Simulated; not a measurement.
# Quasiparticle gap of GaS (GaSe type monolayer), part 2 of 2

How far does one-shot GW move the PBE gap of GaS (GaSe type monolayer)?

PBE, then G0W0 on it, plane waves, PAW. Known limits of the many-body steps: finite bands, screening cutoff and k mesh; no spin-orbit coupling in G0W0; d shells not analysed; screening cutoff under 40 eV in some runs.

So far. Step 2 (Bands along the symmetry lines): Over mesh and path the gap is 2.538 eV, from k = (0.100, 0.100, 0.000) to k = (0.500, 0.000, 0.000). The least direct gap found is 2.712 eV, at k = Γ. On the 6×6×1 mesh alone the same run gives 2.544 eV, so that mesh misses an edge of PBE: 2.544 − 2.538 = +0.006 eV. The program's warnings for this run: xc potential rough in thin density.

## Step 4: Spin-orbit coupling in PBE

This run has two-component orbitals with spin-orbit coupling.

This step: DFT, PBE with spin-orbit coupling, plane waves, PAW; PAW set soft_1.

input.yaml

```yaml
crystal:
  lattice:
    - [3.5920974982, 0.0, 0.0]
    - [-1.7960487491, 3.1108476863, 0.0]
    - [0.0, 0.0, 32.5]
  atoms:
    - { symbol: Ga, position: [0.3333333333, 0.6666666667, 0.5377027819] }
    - { symbol: Ga, position: [0.3333333333, 0.6666666667, 0.4622972181] }
    - { symbol: S, position: [0.6666666667, 0.3333333333, 0.571334779] }
    - { symbol: S, position: [0.6666666667, 0.3333333333, 0.428665221] }
  periodic: [true, true, false]
kpoints:
  mp_grid: { grid: [6, 6, 1] }
  band_path:
    path:
      - [0.0, 0.0, 0.0]
      - [0.5, 0.0, 0.0]
      - [0.3333333333, 0.3333333333, 0.0]
      - [0.1, 0.1, 0.0]
    npoints: 1
hamiltonian:
  xc: pbe
  pseudopotentials: { kind: paw_fr, paw: { folder: soft_1 } }
scf:
  occupations: { method: fixed }
  n_extra_bands: 10
magnetization:
  noncollinear: true
  spin_orbit: true
output:
  eigenvalues: true
  write_density: true
  write_potential: true
  elf: true
  volumetric_format: npy
```

The run is started by

```bash
$ dft run input.yaml --threads 3 --pin off --max-ram 92160MiB --backend cuda --events-out ev --progress --plain --runs-dir out --devices 1 --max-vram 13GiB
```

Numbers of over 12 decimals in the logs are rounded to 6 here.

What it wrote:

```text
[...]
GPUs: using 1 of 1 available (devices: 1).
[...]
non-collinear run that drives no moment, with spin-orbit: no starting moment large enough to seed its density (crystal.atoms[].spin), no starting occupations that ask for one, no magnetisation constraint and no magnetic field, so the semilocal B_xc is pinned to zero
[...]
GPU FFT provider: cuFFT
GPU libraries: cuBLAS 13.8.2, cuFFT 12.4.0, cuSOLVER 12.3.4
Crystal: 4 atoms, lattice volume = 363.170 Å³
Basis set: ecut = 420 eV, 6985 PW (Γ)
Bands: 48, of which v1, the nominal top of the filled ones, is band 38 counted from 1 (37 counted from 0)
Symmetry: 12 space group operations + 12 with time reversal
[...]
k-points: 7 of 36 (time reversal used)
Projection manifold: j_resolved (fully-relativistic pseudo-atomic orbitals)
[...]
GPU buffer pool allocated for 140625 grid points (all kernels)
[...]
SCF iter   1: F=—  HF=-9373.400068 eV  |F-HF|=—  |Δ(HF+E_count)|=         —  Δρ=2.13e-2  dr2=1.88e0  dr2_m=0.00e0 (ungated)  ethr=3.10e-3  |M|=0.00e0 ∫|m|=0.00e0 μB  |m|>n=0.0e0 m-floor=0.0e0 τ_xc=0.0e0  β_m=0.30  ⟨swp⟩=7.6  Hψ=1823  notcnv=0  defer=42
[...]
spin=Noncollinear: Resta preconditioning applied to the charge; magnetization (m_x, m_y, m_z) channels mix plain (no charge-response kernel on spin).
SCF iter   2: F=—  HF=-9373.023952 eV  |F-HF|=—  |Δ(HF+E_count)|=   3.76e-1  Δρ=1.38e-2  dr2=5.21e-1  dr2_m=0.00e0 (ungated)  ethr=3.10e-3  |M|=0.00e0 ∫|m|=0.00e0 μB  |m|>n=0.0e0 m-floor=0.0e0 τ_xc=0.0e0  β_m=0.44  ⟨swp⟩=3.7  Hψ=556  notcnv=0  defer=42
[...]
SCF iter   9: F=-9372.959651 eV  HF=-9372.959651 eV  |F-HF|=3.74e-9  |Δ(HF+E_count)|=   1.45e-7  Δρ=1.43e-6  dr2=8.27e-9  dr2_m=0.00e0 (ungated)  ethr=2.63e-10  |M|=0.00e0 ∫|m|=0.00e0 μB  |m|>n=0.0e0 m-floor=0.0e0 τ_xc=0.0e0  ⟨swp⟩=22.1  Hψ=2123  notcnv=0
SCF 1 converged in 9 iterations: F = -9372.959651 eV  dr2 = 8.27e-9
[...]
concurrent solve slots: 2 of 3 are kept, ahead of what memory takes: no pass of the eigensolver takes more rounds on 2
[...]
SCF converged after 9 iterations
Magnetization: |M| = 0.0000 μB,  M = (+0.0000, +0.0000, +0.0000) μB
Absolute magnetization: 0.0000 μB (∫|m|)
  site 0: m = (+0.0000, +0.0000, +0.0000) μB, |m| = 0.0000 μB  (R = 0.97 Å)
  site 1: m = (+0.0000, +0.0000, +0.0000) μB, |m| = 0.0000 μB  (R = 0.97 Å)
  site 2: m = (+0.0000, +0.0000, +0.0000) μB, |m| = 0.0000 μB  (R = 0.97 Å)
  site 3: m = (+0.0000, +0.0000, +0.0000) μB, |m| = 0.0000 μB  (R = 0.97 Å)
Free energy (F): -9372.959651 eV
[...]
Internal energy: -9372.959651 eV  (E = F + TS)
E sigma→0 (E₀):  -9372.959651 eV
Fermi energy:    -6.268410 eV
[...]
--- Band table (eV; the first three rows and the last of 7) ---
  k-point 0: bands = [... 34 lower, -6.9454, -6.9454, -6.3704, -6.3704, -3.6617, -3.6617, -2.5935, -2.5935, ... 6 higher]
  k-point 1: bands = [... 34 lower, -7.3316, -7.3316, -6.2684, -6.2684, -2.7165, -2.7165, -2.3544, -2.3544, ... 6 higher]
  k-point 2: bands = [... 34 lower, -7.9087, -7.9087, -6.6951, -6.6951, -3.4971, -3.4971, -3.0318, -3.0318, ... 6 higher]
  k-point 6: bands = [... 34 lower, -7.8226, -7.8082, -7.6261, -7.6063, -3.5279, -3.5077, -2.3873, -2.3604, ... 6 higher]
  ° read free of the cell's end (the report's vacuum.weakly_bound_levels)
```

Wall time 9.5 s (1 × NVIDIA H100 80GB HBM3 (shared by 6 runs) with 3 threads of AMD EPYC 7R13 (Zen 3), shared host); peak memory 1.1 GiB; 9.2 s of CPU time.

This step gave:

* gap: 2.536 eV
* valence top at: k = (0.100, 0.100, 0.000)
* conduction bottom at: M
* least direct gap: 2.709 eV
* cell height: 32.5 Å
* thickness between outer atoms: 4.637 Å
* ionisation potential (top face): 6.261 eV
* electron affinity (top face): 3.725 eV

Over mesh and listed points the gap is 2.536 eV, from k = (0.100, 0.100, 0.000) to k = (0.500, 0.000, 0.000). The least direct gap found is 2.709 eV, at k = Γ. On the 6×6×1 mesh alone the same run gives 2.543 eV, so that mesh misses an edge of PBE+SOC: 2.543 − 2.536 = +0.007 eV. PBE+SOC against PBE: 2.536 − 2.538 = −0.002 eV, with the same mesh, set of files (read in its fully relativistic form for the spin-orbit run) and cutoff, and both edges at the same k points. The spin-orbit run sees mesh and listed points alone, so its gap is an upper bound: the coupling can move an edge off these points, the more so as this crystal has no centre of inversion, and the change over the zone, its sign included where it is small, is not known. The program's warnings for this run: xc potential rough in thin density.

## Step 5: Side by side

Each gap is the least one over the points named; times are wall times on shared hosts, not benchmarks. A G0W0 time includes the run's own self-consistent start. Runs with listed points see these and the mesh alone, so an edge that moves elsewhere is missed. Rows marked * are further runs, not shown as steps, whose inputs differ from the G0W0 step on the same start in the columns given; solver thresholds can differ too. Symmetry makes (0.500, 0.000, 0.000) and (0.000, -0.500, 0.000) one point.

```
    level   mesh       files, cutoff  bands summed, screening                         points  gap (eV)            valence top       conduction bottom  least direct gap (eV)   time
      PBE  6×6×1  soft_1 PAW, 420 eV                        -                  mesh and path     2.538  (0.100, 0.100, 0.000)   (0.500, 0.000, 0.000)                  2.712  6.7 s
  PBE+SOC  6×6×1  soft_1 PAW, 420 eV                        -         mesh and listed points     2.536  (0.100, 0.100, 0.000)   (0.500, 0.000, 0.000)                  2.709  9.5 s
G0W0@PBE*  6×6×1  soft_1 PAW, 420 eV               212, 38 eV  all 7 irreducible mesh points     3.744  (0.000, 0.167, 0.000)  (0.000, -0.500, 0.000)                  4.370   29 s
 G0W0@PBE  6×6×1  soft_1 PAW, 420 eV               501, 70 eV  all 7 irreducible mesh points     3.854  (0.000, 0.167, 0.000)  (0.000, -0.500, 0.000)                  4.372   43 s
```

## Step 6: Results

* PBE gap over mesh and path: 2.538 eV, from k = (0.100, 0.100, 0.000) to k = (0.500, 0.000, 0.000)
* G0W0@PBE gap over all 7 irreducible mesh points: 3.854 eV, from k = (0.000, 0.167, 0.000) to k = (0.000, -0.500, 0.000)
* PBE+SOC gap over mesh and listed points: 2.536 eV
* GW settings: 6×6×1 mesh, 482 empty bands, screening to 70 eV, PAW set soft_1 files
* known limits: finite bands, screening cutoff and k mesh; no spin-orbit coupling in G0W0; d shells not analysed; screening cutoff under 40 eV in some runs

What this shows: Over all 7 irreducible mesh points the G0W0 gap is 3.854 eV, from k = (0.000, 0.167, 0.000) to k = (0.000, -0.500, 0.000). The PBE gap of this run on the mesh is 2.544 eV. The two states that bound the G0W0 gap lie that far apart at the start, so the correction of the gap is 3.854 − 2.544 = +1.310 eV. The valence state moves by −7.036 − (−6.270) = −0.766 eV and the conduction state by −3.183 − (−3.726) = +0.543 eV, on the run's own scale; with 212 bands the edge states move by −0.492 and +0.709 eV, so the split between the edges depends on the bands and cutoff. Over mesh and path, PBE puts the valence top at k = (0.100, 0.100, 0.000), where no G0W0 correction was computed. The G0W0 gap over the whole zone is therefore not known from this run; at its settings it can only be equal to or under the 3.854 eV found, and no correction is carried over from another point. For the start itself the gap is 2.538 eV over mesh and path and 2.544 eV on the mesh of the G0W0 run. From 212 bands and 38 eV to 501 bands and 70 eV the gap moves by 3.854 − 3.744 = +0.110 eV; bands and screening cutoff rise together, so their parts are not told apart. Two runs can't test a law of convergence, so the limit is not known. PBE+SOC against PBE: 2.536 − 2.538 = −0.002 eV, with the same mesh, set of files (read in its fully relativistic form for the spin-orbit run) and cutoff, and both edges at the same k points. The spin-orbit run sees mesh and listed points alone, so its gap is an upper bound: the coupling can move an edge off these points, the more so as this crystal has no centre of inversion, and the change over the zone, its sign included where it is small, is not known. What spin-orbit coupling does to the G0W0 levels was not computed, so no sum with the G0W0 gap is formed. The G0W0 runs are scalar-relativistic. One-shot GW is known to converge slowly in bands for compounds with shallow d shells. The cell holds Ga; the filling of the d shell and its place against the gap were not analysed here. No pair of G0W0 runs that differ in the mesh alone is shown (6×6×1 is a supercell whose nearest images lie 22 Å apart), so the error from the mesh is not known here. G0W0 is shown with one set of atomic data (soft_1 PAW), so the error from the files is not known here. A screening cutoff under 40 eV is crude: G0W0@PBE with 212 bands at 38 eV.

[Paths, hosts, dates, memory and timing lines, banners, echoed tables and standing remarks are left out of the program output.]

[Logs are printed without paths, hosts, clocks, repeated set-up lines and the standing remarks that a program may print on its own settings, such as how far it seeks lower states.]

[Runs of the session that timed out or met a known fault of the program may be left out.]

[Cells called generated may have been cut or substituted from an entry of the Crystallography Open Database or the Materials Project.]

[Hosts, paths, dates, database ids (printed as entryN), source tags and the programs' standing remarks are cut or masked in the printed files.]
